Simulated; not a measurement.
# Calculated records

```
A hypothetical structure for BaLiGe
1.0
     4.96536    0.00000    0.00000
    -2.48268    4.30013    0.00000
     0.00000    0.00000    3.99895
Ba Ge Li
1 1 1
Direct
  0.66667 0.33333 0.00000
  0.33333 0.66667 0.50000
  0.00000 0.00000 0.50000
# method: DFT, PBE, plane-wave PAW, files of the set soft_1, scalar-relativistic, no spin, cell and ions relaxed at zero pressure; PAW set soft_1 (and 1 further level or step)
# program: unnamed code
# settings of one run: cutoff 420 eV, 6×6×7 k-mesh, Fermi-Dirac occupations, smearing width 0.05 eV, PAW set soft 1
# cost: 2 runs, 12 s in all on 4 threads of Intel Xeon Platinum 8375C at 2.90GHz (Ice Lake), shared host (the runs of this entry)
# notes: Bands cross the Fermi level, so it is a metal or semimetal at this level. The electron count is odd, which forces that without spin polarisation or a larger cell. Spin-orbit coupling is left out, which can matter for elements this heavy.
# space group, relaxed: P-6m2
# conventional cell: a = 4.965, b = 4.965, c = 3.999 Å; α = 90.0°, β = 90.0°, γ = 120.0°
# volume per atom: 28.46 Å³ (guess 29.02)
```

[Logs are printed without paths, hosts, clocks, repeated set-up lines and the standing remarks that a program may print on its own settings, such as how far it seeks lower states.]

[Hosts, paths, dates, database ids (printed as entryN), source tags and the programs' standing remarks are cut or masked in the printed files.]
